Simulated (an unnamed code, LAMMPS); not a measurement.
**Amorphous Hg30S30 (60 atoms), the geometry as built**

Geometry: the geometry as built. Computed with the unnamed code: Kohn-Sham DFT, PBE, PAW (set soft_2, large core), plane waves; cutoff 420 eV, Γ point, gaussian smearing of 0.025 eV; density 7.35 g/cm³.

Cell vectors (Å):

```
11.639 0.000 0.000
0.000 11.639 0.000
0.000 0.000 11.639
```

Positions (Å):

```
1 Hg 8.786 11.109 6.195
2 Hg 11.131 4.086 4.802
3 Hg 9.412 5.848 7.866
4 Hg 10.788 7.104 10.743
5 Hg 5.331 11.201 1.975
6 Hg 10.866 8.525 5.286
7 Hg 1.138 11.628 4.157
8 Hg 9.691 2.044 8.359
9 Hg 3.783 2.966 4.219
10 Hg 9.380 9.759 1.896
11 Hg 6.231 3.712 0.833
12 Hg 1.251 4.979 1.977
13 Hg 6.629 8.056 7.436
14 Hg 1.808 8.983 1.460
15 Hg 2.020 1.602 0.676
16 Hg 3.710 9.474 5.306
17 Hg 5.144 5.260 8.603
18 Hg 11.405 11.084 10.008
19 Hg 7.315 0.244 10.225
20 Hg 1.269 3.809 9.112
21 Hg 6.810 7.937 11.074
22 Hg 4.628 0.713 6.345
23 Hg 4.891 6.938 2.529
24 Hg 3.736 10.264 9.872
25 Hg 1.846 6.338 4.733
26 Hg 1.487 7.857 7.627
27 Hg 6.889 5.258 5.601
28 Hg 7.632 2.530 4.245
29 Hg 9.947 2.934 0.558
30 Hg 9.071 6.670 2.560
31 S 5.081 0.634 8.946
32 S 0.089 1.977 10.613
33 S 4.495 7.719 9.946
34 S 6.932 6.152 1.283
35 S 4.420 5.464 4.565
36 S 0.121 2.843 7.016
37 S 9.452 6.167 5.153
38 S 7.810 8.874 5.326
39 S 10.244 11.083 3.970
40 S 5.649 2.026 2.737
41 S 9.172 10.847 8.766
42 S 9.974 2.305 3.127
43 S 1.371 6.350 9.704
44 S 3.192 10.959 0.625
45 S 7.291 1.562 6.612
46 S 3.625 3.713 0.533
47 S 1.500 2.466 3.065
48 S 10.573 5.378 0.990
49 S 1.618 10.269 8.481
50 S 1.532 8.928 4.006
51 S 7.212 10.230 0.555
52 S 3.996 7.391 6.860
53 S 2.954 6.751 0.711
54 S 11.256 9.331 0.238
55 S 7.836 2.693 10.768
56 S 7.482 4.143 8.180
57 S 1.963 0.654 6.452
58 S 5.520 9.193 3.561
59 S 3.766 3.243 9.322
60 S 8.652 7.960 9.273
```

Q: Give the force on every atom.

Columns: atom, fx, fy, fz (forces in eV/Å).

```
1 -0.370 0.034 -0.217
2 -0.264 -0.234 -0.012
3 -0.222 -0.018 0.389
4 0.181 -0.212 -0.451
5 -0.072 0.269 0.314
6 -0.390 0.400 -0.021
7 -0.337 0.297 0.099
8 -0.098 -0.225 -0.226
9 -0.354 0.098 -0.275
10 -0.131 0.386 0.346
11 -0.168 -0.126 -0.398
12 0.587 0.310 -0.184
13 -0.196 0.137 -0.219
14 0.286 -0.656 -0.077
15 0.150 -0.020 -0.199
16 0.281 0.072 0.023
17 0.031 -0.025 0.304
18 0.071 0.036 0.001
19 -0.237 0.099 -0.017
20 0.193 0.608 -0.249
21 -0.287 -0.171 -0.175
22 -0.050 0.127 0.224
23 -0.612 0.233 -0.361
24 0.344 0.056 -0.311
25 -0.301 -0.562 -0.204
26 -0.059 -0.132 0.493
27 -0.222 -0.265 0.277
28 0.844 -0.531 0.063
29 -0.538 -0.369 0.425
30 -0.087 0.101 0.419
31 -0.012 -0.515 0.156
32 0.330 -0.346 0.334
33 0.261 0.102 0.382
34 0.103 -0.151 0.030
35 0.500 -0.619 0.520
36 -0.364 -0.005 -0.179
37 0.400 -0.410 -0.148
38 -0.118 -0.157 0.361
39 -0.084 -0.478 0.112
40 0.136 -0.485 -0.101
41 0.138 0.693 -0.088
42 -0.813 0.685 0.308
43 -0.447 -0.373 -0.456
44 0.063 0.455 0.158
45 -0.330 -0.512 -1.047
46 -0.199 -0.283 -1.235
47 0.590 -0.015 0.494
48 0.265 0.143 -0.010
49 -0.251 -0.001 -0.728
50 -0.216 0.192 -0.132
51 0.421 -0.092 -0.043
52 0.398 0.399 0.174
53 -0.079 0.450 0.584
54 -0.199 0.144 0.072
55 0.393 0.086 0.161
56 -0.501 0.967 -0.529
57 1.022 -0.029 -0.164
58 0.149 0.284 0.297
59 0.063 0.125 1.304
60 0.409 0.031 -0.366
```

The quench rate of 5 K/ps is many orders above laboratory rates, so the cell is likely richer in defects and strain than a real sample. The network of bonds at the start is that of the classical potential that made the cell, and needn't be the one that DFT or experiment would give. Only the Γ point is sampled, in a cell whose shortest periodic width is 12 Å.

The r.m.s. force component is 0.365 eV/Å; the longest force, 1.31 eV/Å, acts on S59.

The run (unnamed code, SCF, PBE, HgS, 60 atoms, k-mesh 1×1×1, cutoff 420 eV) took 18 s on 4 threads of Arm Neoverse V1, shared host.

[Logs are printed without paths, hosts, clocks, repeated set-up lines and the standing remarks that a program may print on its own settings, such as how far it seeks lower states.]

[Hosts, paths, dates, database ids (printed as entryN), source tags and the programs' standing remarks are cut or masked in the printed files.]
